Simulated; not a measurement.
# What other settings do to the phonons of NaTe3I (built on the sites of a database entry of KIO3), part 2 of 2

Aim: a phonon run on NaTe3I (built on the sites of a database entry of KIO3) at the usual settings, then tests of other inputs against it.

DFT PBE+D4, scalar-relativistic, plane waves, PAW.

So far, highest frequency on the path or at a solved wavevector (cm⁻¹): step 3 (response at finite wavevector) 240.

The structure was built from a prototype and need not be the compound's stable phase.

**4. Test: three SCF iterations**

The change under test: three SCF iterations. The ground state may not be reached. Against the base run the input also has no q mesh.

Input file input.yaml:

```yaml
crystal:
  lattice:
    - [4.2751730163, 2.4682741648, 3.164554825]
    - [-4.2751730163, 2.4682741648, 3.164554825]
    - [0.0, -4.9365427106, 3.1645592078]
  atoms:
    - { symbol: Na, position: [0.0303492098, 0.0303492098, 0.0303492098] }
    - { symbol: I, position: [0.7226307282, 0.7226307282, 0.7226307282] }
    - { symbol: Te, position: [0.4278235127, 0.0962730368, 0.4278235127] }
    - { symbol: Te, position: [0.4278235127, 0.4278235127, 0.0962730368] }
    - { symbol: Te, position: [0.0962730368, 0.4278235127, 0.4278235127] }
kpoints:
  mp_grid: { grid: [6, 6, 6] }
hamiltonian:
  xc: pbe
  dispersion: d4
scf:
  occupations: { method: gaussian, width: 0.01 }
  max_iter: 3
output:
  eigenvalues: true
phonons:
  method: dfpt
```

The run is started by

```bash
$ dft run input.yaml --threads 8 --pin off --max-ram 14336MiB --backend cpu --events-out ev --progress --plain --runs-dir out
```

Numbers of over 12 decimals in the logs are rounded to 6 here.

The program printed:

```text
Engine: dft, aarch64-unknown-linux-gnu
Pseudopotentials: kind: paw
Pseudopotential: Na, paw, valence charge 9, recommended cutoff 420 eV (normal), Na.paw
Pseudopotential: I, paw, valence charge 17, recommended cutoff 420 eV (normal), I.paw
Pseudopotential: Te, paw, valence charge 16, recommended cutoff 420 eV (normal), Te.paw
Functional definition: PBE
  parameter kappa = 0.804
  parameter beta = 0.066725
  exchange = pbe_x(kappa = kappa, mu = beta*pi^2/3)
  correlation = pbe_c(beta = beta)
Crystal: 5 atoms, lattice volume = 200.360 Å³
Basis set: ecut = 420 eV, 3965 PW (Γ), exchange–correlation on 80×80×80 points (8 copies of the dense FFT grid, shifted against one another)
Bands: 45, of which v1, the nominal top of the filled ones, is band 37 counted from 1 (36 counted from 0)
Symmetry: 6 space group operations
k-points: 112 of 216 (irreducible under 1 space group operation, time reversal used)
Non-local potential: Na, projectors of the file, l = 0: 3, l = 1: 2, l = 2: 1
Non-local potential: I, projectors of the file, l = 0: 2, l = 1: 2, l = 2: 2, l = 3: 2
Non-local potential: Te, projectors of the file, l = 0: 2, l = 1: 2, l = 2: 2, l = 3: 2
PAW form: soft (Blöchl's): semilocal exchange-correlation on the pseudo side does not see the compensation charge
PAW one-centre angular grid: Na, 110 points (default); XC on 64 Gauss nodes
PAW one-centre angular grid: I, 590 points (default); XC on 64 Gauss nodes
PAW one-centre angular grid: Te, 590 points (default); XC on 64 Gauss nodes
Initial density: superposition of atomic densities (neutral atoms: chi_scale 0, normalization atom), corrected by the library's trained network
Initial wavefunctions: pseudopotential atomic-orbital guess
Functional: x = pbe(κ = 0.804, μ = 0.219515), c = pbe(β = 0.066725)
SCF iter   1: F=—  HF=-29941.518225 eV  |F-HF|=—  |Δ(HF+E_count)|=         —  Δρ=3.17e-3  dr2=2.71e-2  ethr=1.77e-3  ⟨swp⟩=9.2  Hψ=56980  notcnv=0
preconditioner: auto → Resta (q_TF=auto, 2.311 Å⁻¹)  ε∞=3.3  [insulator: Δε(μ)=0.233 eV  Ē_g=8.770 eV  σ=0.010 eV  W_gap=1.00  n_scr=32 (ndim 8)  ℏωp=13.4 eV  f_vac=0.166  D(μ)=0.00/eV (n_scr^D=0)  ε∞_Penn≈3.3]
SCF iter   2: F=—  HF=-29941.513867 eV  |F-HF|=—  |Δ(HF+E_count)|=   4.36e-3  Δρ=1.69e-3  dr2=7.86e-3  ethr=3.67e-5  ⟨swp⟩=8.0  Hψ=27756  notcnv=0
SCF iter   3: F=—  HF=-29941.513000 eV  |F-HF|=—  |Δ(HF+E_count)|=   8.67e-4  Δρ=2.89e-4  dr2=3.04e-4  ethr=1.06e-5  ⟨swp⟩=7.0  Hψ=28081  notcnv=0
Error: did not converge after 3 iterations: dr2 = 3.04e-4 (threshold 1.00e-11), under the density mixer `msr1`, which `scf.mixing.algorithm: auto` chose by the deck's other keys (type `scf.mixing.algorithm: msr1` to keep it); raise `scf.max_iter`, which need not help a stalled SCF, or adjust the mixing (`scf.mixing`) or, under a smearing, its width (`scf.occupations.width`, in either direction: another width is another result); this SCF holds its density and magnetisation to the symmetry operations that it keeps, and cannot end on a state that breaks one of them: if the state sought breaks one, re-run with `crystal.symmetry.detect: [rest of the remark cut]
```

Wall time 12 s (8 threads of Arm Neoverse V2, shared host); peak memory 1.1 GiB.

The run stopped without converging, so none of its numbers is a property of the system.

The fault put into the input: too few SCF iterations.

**5. Test: SCF threshold 1e-07 eV**

The change under test: SCF threshold 1e-07 eV. Left out, the threshold of a response run is 1e-10 eV or tighter, since second derivatives need a tighter ground state than energies do; the typed value is looser.

input.yaml, as its differences from that of step 4:

```diff
@@ -18,3 +18,3 @@
   occupations: { method: gaussian, width: 0.01 }
-  max_iter: 3
+  convergence: { dr2_threshold: 1.0e-07 }
 output:
@@ -23 +23,8 @@
   method: dfpt
+  qmesh: [2, 2, 2]
+  temperatures: { t_max: 1000, t_step: 50 }
+  qpath:
+    path:
+      - [[0.0, 0.0, 0.0], [0.5, 0.0, 0.0], [0.5, -0.5, 0.5], [0.44062736, -0.55937264, 0.44062736]]
+      - [[0.44062736, 0.44062736, 0.44062736], [0.0, 0.0, 0.0], [0.5, -0.5, 0.0]]
+    npoints: 10
```

The program printed:

```text
Warning: phonons: the dynamical matrix that this run interpolates holds no multipole term above the dipole-dipole one, and a site of this crystal is no centre of inversion, so its interpolated transverse optical and acoustic branches and sound speeds can stay off near Gamma, and the density of states and the thermodynamics with them. What a run solves at a wave vector of phonons.qpoints, Gamma apart, where the deck admits one, is free of this, and under fd what a larger phonons.supercell samples
Engine: dft, aarch64-unknown-linux-gnu
Pseudopotentials: kind: paw
Pseudopotential: Na, paw, valence charge 9, recommended cutoff 420 eV (normal), Na.paw
Pseudopotential: I, paw, valence charge 17, recommended cutoff 420 eV (normal), I.paw
Pseudopotential: Te, paw, valence charge 16, recommended cutoff 420 eV (normal), Te.paw
Functional definition: PBE
  parameter kappa = 0.804
  parameter beta = 0.066725
  exchange = pbe_x(kappa = kappa, mu = beta*pi^2/3)
  correlation = pbe_c(beta = beta)
Crystal: 5 atoms, lattice volume = 200.360 Å³
Basis set: ecut = 420 eV, 3965 PW (Γ), exchange–correlation on 80×80×80 points (8 copies of the dense FFT grid, shifted against one another)
Bands: 45, of which v1, the nominal top of the filled ones, is band 37 counted from 1 (36 counted from 0)
Symmetry: 6 space group operations
k-points: 32 of 216 (time reversal used)
Non-local potential: Na, projectors of the file, l = 0: 3, l = 1: 2, l = 2: 1
Non-local potential: I, projectors of the file, l = 0: 2, l = 1: 2, l = 2: 2, l = 3: 2
Non-local potential: Te, projectors of the file, l = 0: 2, l = 1: 2, l = 2: 2, l = 3: 2
PAW form: soft (Blöchl's): semilocal exchange-correlation on the pseudo side does not see the compensation charge
PAW one-centre angular grid: Na, 110 points (default); XC on 64 Gauss nodes
PAW one-centre angular grid: I, 590 points (default); XC on 64 Gauss nodes
PAW one-centre angular grid: Te, 590 points (default); XC on 64 Gauss nodes
Initial density: superposition of atomic densities (neutral atoms: chi_scale 0, normalization atom), corrected by the library's trained network
Initial wavefunctions: pseudopotential atomic-orbital guess
Functional: x = pbe(κ = 0.804, μ = 0.219515), c = pbe(β = 0.066725)
SCF iter   1: F=—  HF=-29941.519926 eV  |F-HF|=—  |Δ(HF+E_count)|=         —  Δρ=3.23e-3  dr2=2.73e-2  ethr=1.77e-3  ⟨swp⟩=9.2  Hψ=6598  notcnv=0  defer=1
preconditioner: auto → Resta (q_TF=auto, 2.311 Å⁻¹)  ε∞=3.3  [insulator: Δε(μ)=0.233 eV  Ē_g=8.770 eV  σ=0.010 eV  W_gap=1.00  n_scr=32 (ndim 8)  ℏωp=13.4 eV  f_vac=0.166  D(μ)=0.00/eV (n_scr^D=0)  ε∞_Penn≈3.3]
SCF iter   2: F=—  HF=-29941.513930 eV  |F-HF|=—  |Δ(HF+E_count)|=   6.00e-3  Δρ=1.71e-3  dr2=8.07e-3  ethr=3.70e-5  ⟨swp⟩=2.6  Hψ=2867  notcnv=0  defer=113
SCF iter   3: F=—  HF=-29941.513246 eV  |F-HF|=—  |Δ(HF+E_count)|=   6.84e-4  Δρ=5.07e-4  dr2=6.03e-4  ethr=1.09e-5  ⟨swp⟩=3.0  Hψ=2567  notcnv=0  defer=113
SCF iter   4: F=—  HF=-29941.513075 eV  |F-HF|=—  |Δ(HF+E_count)|=   1.71e-4  Δρ=2.00e-4  dr2=1.04e-4  ethr=8.15e-7  ⟨swp⟩=2.0  Hψ=2453  notcnv=0  defer=113
SCF iter   5: F=—  HF=-29941.513130 eV  |F-HF|=—  |Δ(HF+E_count)|=   5.54e-5  Δρ=4.79e-5  dr2=6.85e-6  ethr=1.41e-7  ⟨swp⟩=2.0  Hψ=2461  notcnv=0  defer=113
SCF iter   6: F=—  HF=-29941.513135 eV  |F-HF|=—  |Δ(HF+E_count)|=   4.95e-6  Δρ=2.12e-5  dr2=1.01e-6  ethr=9.26e-9  ⟨swp⟩=2.0  Hψ=1731  notcnv=0  defer=113
SCF iter   7: F=-29941.513136 eV  HF=-29941.513135 eV  |F-HF|=1.15e-8  |Δ(HF+E_count)|=   3.97e-7  Δρ=5.25e-6  dr2=4.55e-8  ethr=1.35e-10  ⟨swp⟩=16.0  Hψ=12549  notcnv=0
SCF 1 converged in 7 iterations: F = -29941.513136 eV  dr2 = 4.55e-8
[...]
eigensolver tolerance schedule: the retry pair's looser diagonalisation over-reported the residual by 10132.11 of it (diagonalisation noise at an unbounded share of the residual, at the tolerance the schedule requests for it); recorded, not acted on — ethr = c·dr2/N_el stays at c = 1.0e-1
[...]
SCF 2 converged in 3 iterations: F = -29941.513136 eV  dr2 = 5.69e-9
k-points: 68 of 216 (irreducible under 2 space group operations, time reversal used)
[...]
eigensolver tolerance schedule: the retry pair's looser diagonalisation over-reported the residual by 51294.57 of it (diagonalisation noise at an unbounded share of the residual, at the tolerance the schedule requests for it); recorded, not acted on — ethr = c·dr2/N_el stays at c = 1.0e-1
[...]
SCF 3 converged in 7 iterations: F = -29941.513136 eV  dr2 = 3.67e-11
NSCF: frozen V_eff on 25 k-points
DFPT response loops at Γ: preconditioner auto → none (the input reference at scf.mixing.eps_inf says where Resta's filter doesn't serve); β = 0.50; Broyden in place of MSR1
── the response to a field inside a basis, on 6×6×6 k-points: an SCF that follows is theirs, and a resumed run solves both again ──
Bands: 38, of which v1, the nominal top of the filled ones, is band 37 counted from 1 (36 counted from 0)
k-points: 28 of 216 (time reversal used)
[...]
Eigensolver: Dense (28 Hₖ)
[...]
SCF 1 converged in 4 iterations: F = -29941.454573 eV  dr2 = 4.40e-8
DFPT response loops at Γ: mixed as the last ones told, above
NSCF: frozen V_eff on 32 k-points
NSCF: frozen V_eff on 112 k-points
DFPT response loops at q = (0, 0, 0) (fractional): mixed as the last ones told, above
NSCF: frozen V_eff on 224 k-points
DFPT response loops at q = (0, 0, -0.5) (fractional): mixed as the last ones told, above
NSCF: frozen V_eff on 224 k-points
DFPT response loops at q = (0, -0.5, -0.5) (fractional): mixed as the last ones told, above
```

The job ended after 6.8 min (8 threads; peak memory 3 GiB).

The run was cut off at the time limit after its SCF cycle had converged; no result of it is taken.

The program's message: “Warning: rende”

**6. Results**

| Quantity | Value |
| --- | --- |
| highest optical mode at the zone centre (no LO-TO term), base | 230 cm⁻¹ |
| lowest optical zone-centre mode, base | -31.7 cm⁻¹ |

**Reading.** With three SCF iterations the run did not converge: too few SCF iterations. With SCF threshold 1e-07 eV the run was stopped at its time limit after 407 s, which says nothing on the setting. The base run itself has imaginary modes: it ran to its end, but the structure is not a minimum. The program warns that the interpolation holds no quadrupole term, so branches close to Γ can be off in this crystal. Spin-orbit coupling is left out, which can matter for the heavy elements here. In the phonons the program treats the change of the C6 weights of the dispersion term with coordination only in part. The starting cell was built on a prototype and not taken from a measurement, so the phase need not exist. These are harmonic frequencies at zero temperature: anharmonic shifts, linewidths and thermal expansion are left out.

[Logs are printed without paths, hosts, clocks, repeated set-up lines and the standing remarks that a program may print on its own settings, such as how far it seeks lower states.]

[Hosts, paths, dates, database ids (printed as entryN), source tags and the programs' standing remarks are cut or masked in the printed files.]
